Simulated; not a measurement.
# What went wrong? (4,4) carbon nanotube in a second wall (155 atoms)

Program: an electronic-structure code. The cell: 155 C.

The input, input.yaml:

```yaml
crystal:
  lattice:
    - [21.12389, 0.0, 0.0]
    - [0.0, 21.18577, 0.0]
    - [0.0, 0.0, 7.38]
  atoms:
    - { symbol: C, position: [0.62202, 0.51162, 0.10303], spin: 2.0 }
    - { symbol: C, position: [0.61742, 0.54322, 0.94176] }
    - { symbol: C, position: [0.57935, 0.59826, 0.93752] }
    - { symbol: C, position: [0.54839, 0.61108, 0.11029] }
    - { symbol: C, position: [0.4871, 0.6337, 0.1089] }
    - { symbol: C, position: [0.45243, 0.62159, 0.94401] }
    - { symbol: C, position: [0.39322, 0.59112, 0.93422] }
    - { symbol: C, position: [0.37571, 0.55769, 0.09782] }
    - { symbol: C, position: [0.37708, 0.492, 0.0971] }
    - { symbol: C, position: [0.38529, 0.46256, 0.26003] }
    - { symbol: C, position: [0.42257, 0.40611, 0.94041] }
    - { symbol: C, position: [0.4487, 0.38453, 0.10575] }
    - { symbol: C, position: [0.51101, 0.36857, 0.10029] }
    - { symbol: C, position: [0.54481, 0.37188, 0.26494] }
    - { symbol: C, position: [0.59943, 0.41981, 0.92835] }
    - { symbol: C, position: [0.61364, 0.44439, 0.10405] }
    - { symbol: C, position: [0.73365, 0.63724, 0.74169] }
    - { symbol: C, position: [0.71741, 0.66559, 0.57884] }
    [... 131 atom lines left out ...]
    - { symbol: C, position: [0.752, 0.36327, 0.24207] }
    - { symbol: C, position: [0.769, 0.39006, 0.41602] }
    - { symbol: C, position: [0.78968, 0.45295, 0.413] }
    - { symbol: C, position: [0.78775, 0.48545, 0.58078] }
    - { symbol: C, position: [0.78403, 0.55231, 0.58046] }
    - { symbol: C, position: [0.76903, 0.58097, 0.4148] }
kpoints:
  mp_grid: { grid: [1, 1, 2] }
hamiltonian:
  xc: pbe
  dispersion: d4
scf:
  occupations: { method: fermi_dirac, width: 0.05 }
  max_iter: 75
output:
  forces: true
```

Run with:

```bash
dft run input.yaml --threads 8 --pin off --max-ram 15872MiB --backend cpu --events-out ev --progress --plain --runs-dir out
```

Log:

```text
Error: inconsistent input (magnetization.spin_polarized): false but per-atom `spin:`, `per_species`, `initial_magnetization`, `magnetic_field`, or `spin_locking` is set
```

It took 0.03 s on 8 threads of Intel Xeon Platinum 8375C at 2.90GHz (Ice Lake), shared host; peak memory 0.04 GiB.

**Question.** What is wrong with this input, and how is it mended?

A moment without spin polarisation: crystal.atoms[0].spin = 2.0 and starting moments = "other".

The fix is to switch spin polarisation on, or take the moment out.

The program refused it before any cycle.

[Logs are printed without paths, hosts, clocks, repeated set-up lines and the standing remarks that a program may print on its own settings, such as how far it seeks lower states.]

[Hosts, paths, dates, database ids (printed as entryN), source tags and the programs' standing remarks are cut or masked in the printed files.]
